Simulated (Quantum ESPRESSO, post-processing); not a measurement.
# 1T-GeS2, 1 layer: vacuum convergence, part 2 of 2

Wanted: the cheapest sound input for 1T-GeS2, 1 layer, from a series that sets result against time.

Quantum ESPRESSO 7.5; plane-wave DFT, PBE, SG15 norm-conserving pseudopotentials.

So far. Step 3 (Electrostatic potential): Inside the slab this potential holds the local part of the pseudopotentials, which can be repulsive at the nuclei; only its value in the vacuum has a meaning of its own. Step 5 (Potential by pp.x): Counted from each run's own zero (the valence top), the vacuum level differs from the first run's by +0 meV.

## Step 6: Ground state: 14 Å of vacuum

File c4.in:

```
&control
  prefix = 'c4'
  outdir = './out'
  pseudo_dir = './pseudo'
  calculation = 'scf'
  tprnfor = .true.
/
&system
  ibrav = 0
  nat = 3
  ntyp = 2
  ecutwfc = 60
  ecutrho = 240
  occupations = 'smearing'
  smearing = 'fd'
  degauss = 0.004
/
&electrons
  conv_thr = 1e-07
  mixing_beta = 0.4
  electron_maxstep = 120
  mixing_mode = 'local-TF'
/
ATOMIC_SPECIES
  S   32.0600  S_ONCV_PBE-1.2.upf
  Ge  72.6300  Ge_ONCV_PBE-1.2.upf
CELL_PARAMETERS angstrom
  3.45000000000000 0.00000000000000 0.00000000000000
  -1.72500000000000 2.98778764305631 0.00000000000000
  0.00000000000000 0.00000000000000 15.78885438199983
ATOMIC_POSITIONS crystal
  S   0.666666666667 0.333333333333 0.443350722645
  Ge  0.000000000000 0.000000000000 0.500000000000
  S   0.333333333333 0.666666666667 0.556649277355
K_POINTS automatic
  12 12 1 0 0 0
```

On the command line:

```sh
$ OMP_NUM_THREADS=1 mpirun -n 4 pw.x -nk 4 -in c4.in > c4.out
```

Output:

```text
[banner, memory and clock lines left out]
Program PWSCF v.7.5 starts
[...]
Message from routine setup:
[...]
number of electrons       =        26.00
     number of Kohn-Sham states=           17
     kinetic-energy cutoff     =      60.0000  Ry
     charge density cutoff     =     240.0000  Ry
[...]
number of k points=    19  Fermi-Dirac smearing, width (Ry)=  0.0040
[...]
Dense  grid:    68913 G-vectors     FFT dimensions: (  36,  36, 150)
[...]
negative rho (up, down):  1.324E-04 0.000E+00
     Starting wfcs are random
[...]
estimated scf accuracy    <       0.12367273 Ry
[...]
estimated scf accuracy    <       0.05608741 Ry
[...]
estimated scf accuracy    <       0.00082728 Ry
[...]
estimated scf accuracy    <       0.00025312 Ry
[...]
estimated scf accuracy    <       0.00004870 Ry
[...]
estimated scf accuracy    <       0.00000912 Ry
[...]
estimated scf accuracy    <       0.00000237 Ry
[...]
estimated scf accuracy    <       0.00000272 Ry
[...]
estimated scf accuracy    <       0.00000020 Ry
[...]
the Fermi energy is    -0.1498 ev
!    total energy              =    -182.27602886 Ry
     estimated scf accuracy    <       0.00000005 Ry
     smearing contrib. (-TS)   =      -0.00000006 Ry
     internal energy E=F+TS    =    -182.27602880 Ry
[...]
one-electron contribution =    -823.01033012 Ry
     hartree contribution      =     415.10364448 Ry
     xc contribution           =     -27.03267574 Ry
     ewald contribution        =     252.66333257 Ry
     convergence has been achieved in  10 iterations
[...]
Total force =     0.351338     Total SCF correction =     0.000186
[...]
```

Wall time 17 s (4 MPI ranks of Arm Neoverse V2, shared host); peak memory 0.43 GiB.

Read from the output:

| Property | Result |
| --- | --- |
| Fermi energy | -0.1498 eV |
| valence top, on the run's zero | -0.8564 eV |
| conduction bottom, on the run's zero | 0.4010 eV |

The program's own clock; routines nest. Time by routine:

```
   routine  wall time (s)  calls
     PWSCF          16.59      1
 electrons          16.02      1
   c_bands          11.02     11
   cegterg           9.77     55
     h_psi           8.39    272
      fftw           7.88   7143
  vloc_psi            7.6    272
   mix_rho           3.07     11
      ffts           1.89    904
  sum_band           1.34     11
  v_of_rho           0.54     11
  init_run           0.46      1
    calbec           0.41    292
add_vuspsi           0.38    272
```

## Step 7: Electrostatic potential

File c4.pot.in:

```
&inputpp
  prefix = 'c4'
  outdir = './out'
  filplot = 'c4.pot.dat'
  plot_num = 11
/
```

On the command line:

```sh
$ OMP_NUM_THREADS=1 mpirun -n 4 pp.x -in c4.pot.in > c4.pot.out
```

The job ended after 0.68 s (4 MPI ranks; peak memory 0.12 GiB).

Numbers from this step:

| Quantity | Value |
| --- | --- |
| potential in the middle of the vacuum, over the valence top | 5.831 eV |

Counted from each run's own zero (the valence top), the vacuum level differs from the first run's by +2 meV.

## Step 8: SCF with pw.x: 12 Å of vacuum

c6.in, as its differences from the input of step 6:

```diff
@@ -1,3 +1,3 @@
 &control
-  prefix = 'c4'
+  prefix = 'c6'
   outdir = './out'
@@ -29,7 +29,7 @@
   -1.72500000000000 2.98778764305631 0.00000000000000
-  0.00000000000000 0.00000000000000 15.78885438199983
+  0.00000000000000 0.00000000000000 13.78885438199983
 ATOMIC_POSITIONS crystal
-  S   0.666666666667 0.333333333333 0.443350722645
+  S   0.666666666667 0.333333333333 0.435134046222
   Ge  0.000000000000 0.000000000000 0.500000000000
-  S   0.333333333333 0.666666666667 0.556649277355
+  S   0.333333333333 0.666666666667 0.564865953778
 K_POINTS automatic
```

On the command line:

```sh
$ OMP_NUM_THREADS=1 mpirun -n 4 pw.x -nk 4 -in c6.in > c6.out
```

Output:

```text
[banner, memory and clock lines left out]
Program PWSCF v.7.5 starts
[...]
Message from routine setup:
[...]
number of electrons       =        26.00
     number of Kohn-Sham states=           17
     kinetic-energy cutoff     =      60.0000  Ry
     charge density cutoff     =     240.0000  Ry
[...]
number of k points=    19  Fermi-Dirac smearing, width (Ry)=  0.0040
[...]
Dense  grid:    60099 G-vectors     FFT dimensions: (  36,  36, 135)
[...]
negative rho (up, down):  1.093E-04 0.000E+00
     Starting wfcs are random
[...]
estimated scf accuracy    <       0.12337238 Ry
[...]
estimated scf accuracy    <       0.05672208 Ry
[...]
estimated scf accuracy    <       0.00077972 Ry
[...]
estimated scf accuracy    <       0.00022972 Ry
[...]
estimated scf accuracy    <       0.00004965 Ry
[...]
estimated scf accuracy    <       0.00001060 Ry
[...]
estimated scf accuracy    <       0.00000191 Ry
[...]
estimated scf accuracy    <       0.00000209 Ry
[...]
estimated scf accuracy    <       0.00000011 Ry
[...]
the Fermi energy is     0.5728 ev
!    total energy              =    -182.27599353 Ry
     estimated scf accuracy    <       0.00000005 Ry
     smearing contrib. (-TS)   =      -0.00000006 Ry
     internal energy E=F+TS    =    -182.27599348 Ry
[...]
one-electron contribution =    -681.97939807 Ry
     hartree contribution      =     345.27725567 Ry
     xc contribution           =     -27.03262194 Ry
     ewald contribution        =     181.45877087 Ry
     convergence has been achieved in  10 iterations
[...]
Total force =     0.351354     Total SCF correction =     0.000311
[...]
```

Run time: 16 s. Hardware: 4 MPI ranks; peak memory 0.38 GiB.

This step gave:

* free energy: -2479.9912 eV
* Fermi energy: 0.5728 eV
* valence top, on the run's zero: -0.1338 eV
* conduction bottom, on the run's zero: 1.124 eV

The program's own clock; routines nest. Time by routine:

```csv
routine,wall time (s),calls
PWSCF,15.25,1
electrons,14.72,1
c_bands,10.09,11
cegterg,9.03,55
h_psi,7.82,297
fftw,7.44,7189
vloc_psi,7.13,297
mix_rho,2.77,11
ffts,1.79,860
sum_band,1.27,11
v_of_rho,0.53,11
init_run,0.43,1
calbec,0.36,317
add_vuspsi,0.34,297
```

## Step 9: Electrostatic potential

File c6.pot.in:

```
&inputpp
  prefix = 'c6'
  outdir = './out'
  filplot = 'c6.pot.dat'
  plot_num = 11
/
```

On the command line:

```sh
$ OMP_NUM_THREADS=1 mpirun -n 4 pp.x -in c6.pot.in > c6.pot.out
```

Elapsed: 0.66 s, on 4 MPI ranks; peak memory 0.12 GiB; 2.3 s of CPU time.

Read from the output:

```
potential in the middle of the vacuum, over the valence top : 5.829 eV
```

Counted from each run's own zero (the valence top), the vacuum level differs from the first run's by +1 meV.

## Step 10: SCF with pw.x: 10 Å of vacuum

c8.in, as its differences from the input of step 8:

```diff
@@ -1,3 +1,3 @@
 &control
-  prefix = 'c6'
+  prefix = 'c8'
   outdir = './out'
@@ -29,7 +29,7 @@
   -1.72500000000000 2.98778764305631 0.00000000000000
-  0.00000000000000 0.00000000000000 13.78885438199983
+  0.00000000000000 0.00000000000000 11.78885438199983
 ATOMIC_POSITIONS crystal
-  S   0.666666666667 0.333333333333 0.435134046222
+  S   0.666666666667 0.333333333333 0.424129422417
   Ge  0.000000000000 0.000000000000 0.500000000000
-  S   0.333333333333 0.666666666667 0.564865953778
+  S   0.333333333333 0.666666666667 0.575870577583
 K_POINTS automatic
```

On the command line:

```sh
$ OMP_NUM_THREADS=1 mpirun -n 4 pw.x -nk 4 -in c8.in > c8.out
```

Output:

```text
[banner, memory and clock lines left out]
Program PWSCF v.7.5 starts
[...]
Message from routine setup:
[...]
number of electrons       =        26.00
     number of Kohn-Sham states=           17
     kinetic-energy cutoff     =      60.0000  Ry
     charge density cutoff     =     240.0000  Ry
[...]
number of k points=    19  Fermi-Dirac smearing, width (Ry)=  0.0040
[...]
Dense  grid:    51355 G-vectors     FFT dimensions: (  36,  36, 120)
[...]
negative rho (up, down):  9.553E-05 0.000E+00
     Starting wfcs are random
[...]
estimated scf accuracy    <       0.12377203 Ry
[...]
negative rho (up, down):  6.590E-07 0.000E+00
[...]
estimated scf accuracy    <       0.05680718 Ry
[...]
estimated scf accuracy    <       0.00078891 Ry
[...]
estimated scf accuracy    <       0.00026187 Ry
[...]
estimated scf accuracy    <       0.00006681 Ry
[...]
estimated scf accuracy    <       0.00000934 Ry
[...]
estimated scf accuracy    <       0.00000179 Ry
[...]
estimated scf accuracy    <       0.00000109 Ry
[...]
the Fermi energy is     1.5386 ev
!    total energy              =    -182.27601327 Ry
     estimated scf accuracy    <       0.00000008 Ry
     smearing contrib. (-TS)   =      -0.00000006 Ry
     internal energy E=F+TS    =    -182.27601322 Ry
[...]
one-electron contribution =    -542.42385199 Ry
     hartree contribution      =     276.42452151 Ry
     xc contribution           =     -27.03280244 Ry
     ewald contribution        =     110.75611970 Ry
     convergence has been achieved in   9 iterations
[...]
Total force =     0.351313     Total SCF correction =     0.000145
[...]
```

It took 12 s on 4 MPI ranks; peak memory 0.34 GiB; 48 s of CPU time.

Read from the output:

| Property | Result |
| --- | --- |
| free energy | -2479.9915 eV |
| Fermi energy | 1.539 eV |
| valence top, on the run's zero | 0.8319 eV |
| conduction bottom, on the run's zero | 2.089 eV |

The program's own clock; routines nest. Time by routine:

| routine | wall time (s) | calls |
| --- | --- | --- |
| PWSCF | 11.6 | 1 |
| electrons | 11.12 | 1 |
| c_bands | 7.83 | 10 |
| cegterg | 7.04 | 50 |
| h_psi | 6.08 | 281 |
| fftw | 5.74 | 6622 |
| vloc_psi | 5.52 | 281 |
| mix_rho | 1.85 | 10 |
| ffts | 1.14 | 722 |
| sum_band | 0.97 | 10 |
| v_of_rho | 0.42 | 10 |
| init_run | 0.4 | 1 |
| calbec | 0.28 | 301 |
| add_vuspsi | 0.27 | 281 |

## Step 11: Potential by pp.x

File c8.pot.in:

```
&inputpp
  prefix = 'c8'
  outdir = './out'
  filplot = 'c8.pot.dat'
  plot_num = 11
/
```

On the command line:

```sh
$ OMP_NUM_THREADS=1 mpirun -n 4 pp.x -in c8.pot.in > c8.pot.out
```

Elapsed: 0.66 s, on 4 MPI ranks; peak memory 0.12 GiB.

Counted from each run's own zero (the valence top), the vacuum level differs from the first run's by +0 meV.

## Step 12: Self-consistent run: 8 Å of vacuum

c10.in, as its differences from the input of step 10:

```diff
@@ -1,3 +1,3 @@
 &control
-  prefix = 'c8'
+  prefix = 'c10'
   outdir = './out'
@@ -29,7 +29,7 @@
   -1.72500000000000 2.98778764305631 0.00000000000000
-  0.00000000000000 0.00000000000000 11.78885438199983
+  0.00000000000000 0.00000000000000 9.78885438199983
 ATOMIC_POSITIONS crystal
-  S   0.666666666667 0.333333333333 0.424129422417
+  S   0.666666666667 0.333333333333 0.408628001184
   Ge  0.000000000000 0.000000000000 0.500000000000
-  S   0.333333333333 0.666666666667 0.575870577583
+  S   0.333333333333 0.666666666667 0.591371998816
 K_POINTS automatic
```

On the command line:

```sh
$ OMP_NUM_THREADS=1 mpirun -n 4 pw.x -nk 4 -in c10.in > c10.out
```

Output:

```text
[banner, memory and clock lines left out]
Program PWSCF v.7.5 starts
[...]
Message from routine setup:
[...]
number of electrons       =        26.00
     number of Kohn-Sham states=           17
     kinetic-energy cutoff     =      60.0000  Ry
     charge density cutoff     =     240.0000  Ry
[...]
number of k points=    19  Fermi-Dirac smearing, width (Ry)=  0.0040
[...]
Dense  grid:    42793 G-vectors     FFT dimensions: (  36,  36,  96)
[...]
negative rho (up, down):  8.056E-05 0.000E+00
     Starting wfcs are random
[...]
estimated scf accuracy    <       0.12348521 Ry
[...]
estimated scf accuracy    <       0.05688391 Ry
[...]
estimated scf accuracy    <       0.00076574 Ry
[...]
estimated scf accuracy    <       0.00023630 Ry
[...]
estimated scf accuracy    <       0.00005248 Ry
[...]
estimated scf accuracy    <       0.00000820 Ry
[...]
estimated scf accuracy    <       0.00000124 Ry
[...]
estimated scf accuracy    <       0.00000070 Ry
[...]
the Fermi energy is     2.9025 ev
!    total energy              =    -182.27597661 Ry
     estimated scf accuracy    <       0.00000006 Ry
     smearing contrib. (-TS)   =      -0.00000006 Ry
     internal energy E=F+TS    =    -182.27597655 Ry
[...]
one-electron contribution =    -405.24374757 Ry
     hartree contribution      =     209.13776403 Ry
     xc contribution           =     -27.03301198 Ry
     ewald contribution        =      40.86301897 Ry
     convergence has been achieved in   9 iterations
[...]
Total force =     0.351138     Total SCF correction =     0.000170
[...]
```

Elapsed: 9.5 s, on 4 MPI ranks; peak memory 0.31 GiB.

This step gave:

* free energy: -2479.9910 eV
* Fermi energy: 2.902 eV
* valence top, on the run's zero: 2.196 eV
* conduction bottom, on the run's zero: 3.452 eV
* gap by band count: 1.256 eV

The program's own clock; routines nest. Time by routine:

| routine | wall time (s) | calls |
| --- | --- | --- |
| PWSCF | 8.98 | 1 |
| electrons | 8.57 | 1 |
| c_bands | 6.13 | 10 |
| cegterg | 5.64 | 50 |
| h_psi | 4.83 | 251 |
| fftw | 4.51 | 6542 |
| vloc_psi | 4.36 | 251 |
| mix_rho | 1.31 | 10 |
| ffts | 0.77 | 612 |
| sum_band | 0.76 | 10 |
| v_of_rho | 0.36 | 10 |
| init_run | 0.33 | 1 |
| calbec | 0.24 | 271 |
| h_psi:calbec | 0.22 | 251 |

## Step 13: Electrostatic potential

File c10.pot.in:

```
&inputpp
  prefix = 'c10'
  outdir = './out'
  filplot = 'c10.pot.dat'
  plot_num = 11
/
```

On the command line:

```sh
$ OMP_NUM_THREADS=1 mpirun -n 4 pp.x -in c10.pot.in > c10.pot.out
```

Elapsed: 0.64 s, on 4 MPI ranks; peak memory 0.12 GiB; 2.2 s of CPU time.

Numbers from this step:

| Property | Result |
| --- | --- |
| potential in the middle of the vacuum, over the valence top | 5.821 eV |

Counted from each run's own zero (the valence top), the vacuum level differs from the first run's by -7 meV.

## Step 14: The series side by side

All levels:

| level | vacuum level over the valence top (eV) | its change from the first (meV) | energy from the first (meV an atom) | SCF iterations | wall time (s) | peak memory (GiB) | CPU time (s) |
| --- | --- | --- | --- | --- | --- | --- | --- |
| 24 Å of vacuum | 5.829 | 0 | 0 | 12 | 35.35 | 0.56 | 141 |
| 18 Å of vacuum | 5.829 | 0.3038 | -0.1642 | 11 | 22.94 | 0.47 | 91.4 |
| 14 Å of vacuum | 5.831 | 2.002 | -0.1715 | 10 | 17.14 | 0.43 | 68.2 |
| 12 Å of vacuum | 5.829 | 0.7356 | -0.01125 | 10 | 15.8 | 0.38 | 62.84 |
| 10 Å of vacuum | 5.829 | 0.2044 | -0.1008 | 9 | 12.14 | 0.34 | 48.23 |
| 8 Å of vacuum | 5.821 | -7.198 | 0.06549 | 9 | 9.52 | 0.31 | 37.74 |

## Step 15: What came out

```yaml
vacuum_level_over_the_valence_top_24_a_of_vacuum: 5.829 eV
cheapest_step_of_the_main_series_that_with_all_steps_before_it_keeps_the_vacuum_level_within_20_mev_of_the_first: 8 Å of vacuum: -7 meV, 38 s of CPU time against 2.4 min
setting_with_the_largest_shift_of_the_level: 8 Å of vacuum: -7 meV
```

What this shows: The cheapest step of the main series that, with all steps before it, keeps the vacuum level within 20 meV of the first is 8 Å of vacuum: -7 meV, 38 s of CPU time against 2.4 min. Over the series the energy moves by up to 0.171 meV an atom and the vacuum level by up to 7 meV. The level is read in the middle of the vacuum, where a short gap still holds the tails of both faces. The times come from a shared host and are rough. Peak memory is sampled during the run and can miss the peak. The geometry is as built, not relaxed.

[Logs are printed without paths, hosts, clocks, repeated set-up lines and the standing remarks that a program may print on its own settings, such as how far it seeks lower states.]

[Hosts, paths, dates, database ids (printed as entryN), source tags and the programs' standing remarks are cut or masked in the printed files.]

[Maps of the electrostatic potential energy from the unnamed code leave out the sawtooth potential of an applied field or a dipole correction, so their vacuum need not be flat; planar profiles and work functions include it.]
